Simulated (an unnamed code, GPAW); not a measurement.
# A Re chain with two B atoms in line: transmission at several levels, part 2 of 2

Wanted: the zero-bias transmission of a Re chain with two B atoms in line on a ladder of levels.

GPAW 26.7.0 and the unnamed code; GPAW LCAO, PAW setups; Landauer transmission from Green's functions with principal layers (ASE), zero bias.

So far, transmission at the Fermi level (one spin): step 4 (GPAW, dzp, PBE, GPAW) 2.14; step 5 (basis szp(dzp), PBE, GPAW) 2.10; step 6 (basis sz(dzp), PBE, GPAW) 2.11; step 7 (LDA) 2.13.

### Step 8. Result by level

The series side by side:

| no. | run | conductance (G₀) |
| --- | --- | --- |
| 1 | dzp | 2.136 |
| 2 | szp | 2.100 |
| 3 | sz | 2.107 |
| 4 | dzp LDA | 2.126 |

### Step 9. Potential alignment off, grid spacing 0.25, broadening 1e-05

Without the shift, lead and junction are matched by their Fermi levels alone. The real-space grid carries density and potential; a coarse one breaks translation symmetry along the lead and scatters electrons that should pass. The broadening keeps the Green's functions finite; too large a value absorbs electrons where channels are open and leaks them where none are.

File run.py:

```python
import json
import numpy as np
from ase import Atoms
from ase.transport.calculators import TransportCalculator
from gpaw import GPAW, FermiDirac
from gpaw.lcao.tools import get_lcao_hamiltonian
from scipy.linalg import eigh

# The junction with lead layers at both ends, along the third cell vector
device = Atoms(
    ['Re', 'Re', 'Re', 'Re', 'Re', 'Re', 'Re', 'B', 'B', 'Re', 'Re', 'Re', 'Re', 'Re', 'Re', 'Re'],
    positions=[
        [4.50000, 4.50000, 1.12500],
        [4.50000, 4.50000, 3.37500],
        [4.50000, 4.50000, 5.62500],
        [4.50000, 4.50000, 7.87500],
        [4.50000, 4.50000, 10.12500],
        [4.50000, 4.50000, 12.37500],
        [4.50000, 4.50000, 14.62500],
        [4.50000, 4.50000, 16.51240],
        [4.50000, 4.50000, 18.06240],
        [4.50000, 4.50000, 19.94980],
        [4.50000, 4.50000, 22.19980],
        [4.50000, 4.50000, 24.44980],
        [4.50000, 4.50000, 26.69980],
        [4.50000, 4.50000, 28.94980],
        [4.50000, 4.50000, 31.19980],
        [4.50000, 4.50000, 33.44980]],
    cell=[[9.0, 0.0, 0.0], [0.0, 9.0, 0.0], [0.0, 0.0, 34.5748]],
    pbc=True)

# One principal layer of the lead: the first 5 atoms of the device
lead = Atoms(
    ['Re', 'Re', 'Re', 'Re', 'Re'],
    positions=[
        [4.50000, 4.50000, 1.12500],
        [4.50000, 4.50000, 3.37500],
        [4.50000, 4.50000, 5.62500],
        [4.50000, 4.50000, 7.87500],
        [4.50000, 4.50000, 10.12500]],
    cell=[[9.0, 0.0, 0.0], [0.0, 9.0, 0.0], [0.0, 0.0, 11.25]],
    pbc=True)

settings = dict(mode='lcao', basis='dzp', xc='PBE', h=0.25,
                occupations=FermiDirac(0.1), maxiter=250,
                mixer=dict(beta=0.1, nmaxold=8, weight=100.0),
                convergence=dict(density=0.0001))
energies = np.arange(-2, 2 + 1e-9, 0.05)
eta = 1e-05
n1, n2 = 1, 1
# k and -k transmit alike, so half of the mesh across the current serves
mesh = [(i, j) for i in range(n1) for j in range(n2) if (i, j) <= (-i % n1, -j % n2)]
weights = np.array([1 if (i, j) == (-i % n1, -j % n2) else 2 for i, j in mesh]) / (n1 * n2)

# [... helper functions left out ...]
fermi_lead = ground_state(lead, (1, 1, 10), 'lead.txt')
fermi_device = ground_state(device, (1, 1, 3), 'device.txt')
# [... loop over the mesh left out, but for ...]
        # Lead and device are aligned by their Fermi levels alone
        shift = 0.0
# [...]
kT = 8.617333e-5 * 77
bias = [0.1, 0.2, 0.5, 1.0, 1.5, 2.0]
# [... integrals and printing left out ...]
```

On the command line:

```bash
$ OMP_NUM_THREADS=1 OPENBLAS_NUM_THREADS=2 python run.py
```

The run finished with changed settings (align = false, h = 0.25 and eta = 1e-05); it serves as a test.

The two runs compared:

| quantity | this run | sound run | difference |
| --- | --- | --- | --- |
| conductance (G₀) | 2.1389 | 2.1357 | 0.00320 |
| largest coupling past the next principal layer (eV) | 1.496e-6 | 1.496e-6 | 1.1e-10 |
| largest misfit of the first principal layer (eV) | 0.089704 | 0.088851 | 8.5e-4 |
| shift that aligns the lead (eV) | 0 | -0.0028340 | 0.00283 |
| transmission at the Fermi level (one spin) | 2.1390 | 2.1357 | 0.00320 |

### Step 10. SCF mesh 1×1×1

The SCF mesh sets the Fermi level of the repeated cell.

Changes to run.py since step 9:

```diff
@@ -43,3 +43,3 @@
 
-settings = dict(mode='lcao', basis='dzp', xc='PBE', h=0.25,
+settings = dict(mode='lcao', basis='dzp', xc='PBE', h=0.2,
                 occupations=FermiDirac(0.1), maxiter=250,
@@ -48,3 +48,3 @@
 energies = np.arange(-2, 2 + 1e-9, 0.05)
-eta = 1e-05
+eta = 0.0001
 n1, n2 = 1, 1
@@ -56,6 +56,6 @@
 fermi_lead = ground_state(lead, (1, 1, 10), 'lead.txt')
-fermi_device = ground_state(device, (1, 1, 3), 'device.txt')
+fermi_device = ground_state(device, (1, 1, 1), 'device.txt')
 # [... loop over the mesh left out, but for ...]
-        # Lead and device are aligned by their Fermi levels alone
-        shift = 0.0
+        # Shift the lead onto the potential of the device's first layer
+        shift = ((H[:, 0, 0] - H0[:, 0, 0]) / S0[0, 0]).real.mean()
 # [...]
```

The run finished with changed settings (scf_mesh = [1, 1, 1]); it serves as a test.

The two runs compared:

| quantity | this run | sound run | difference |
| --- | --- | --- | --- |
| conductance (G₀) | 2.1794 | 2.1357 | 0.0438 |
| largest misfit of the first principal layer (eV) | 0.21847 | 0.088851 | 0.130 |
| shift that aligns the lead (eV) | -0.084368 | -0.0028340 | -0.0815 |
| transmission at the Fermi level (one spin) | 2.1795 | 2.1357 | 0.0437 |

The two runs differ clearly in the largest misfit of the first principal layer: 0.218 eV against 0.0889 eV.

### Step 11. Summary of results

```json
{
 "conductance": "2.14 G₀",
 "transmission at the Fermi level, mean of the spins": "2.14",
 "thermopower": "about 0 (under 1.5 μV/K)"
}
```

In the dzp basis the junction conducts 2.14 G₀ at 77 K, with T = 2.14 a spin at the Fermi level; the sz basis reaches that conductance within 10 %. At the Fermi level the three most open eigenchannels pass 0.92, 0.92 and 0.30. The geometry was built from estimated bond lengths and not relaxed, so the numbers describe this model structure. The run had no spin polarisation, so a magnetic state, which chains and small molecules with open shells often have, wasn't tested. Spin-orbit coupling is left out, which matters for the heavy atoms here. An evenly spaced straight chain is an idealisation: free chains tend to dimerise, zigzag or, where a band edge lies near the Fermi level, turn magnetic. The currents use the zero-bias T(E) throughout, which holds only while the bias is small against the distance to the nearest feature. The energy step is wider than the thermal energy, so the conductance and thermopower rest on interpolation of T(E).

[Logs are printed without paths, hosts, clocks, repeated set-up lines and the standing remarks that a program may print on its own settings, such as how far it seeks lower states.]

[Hosts, paths, dates, database ids (printed as entryN), source tags and the programs' standing remarks are cut or masked in the printed files.]
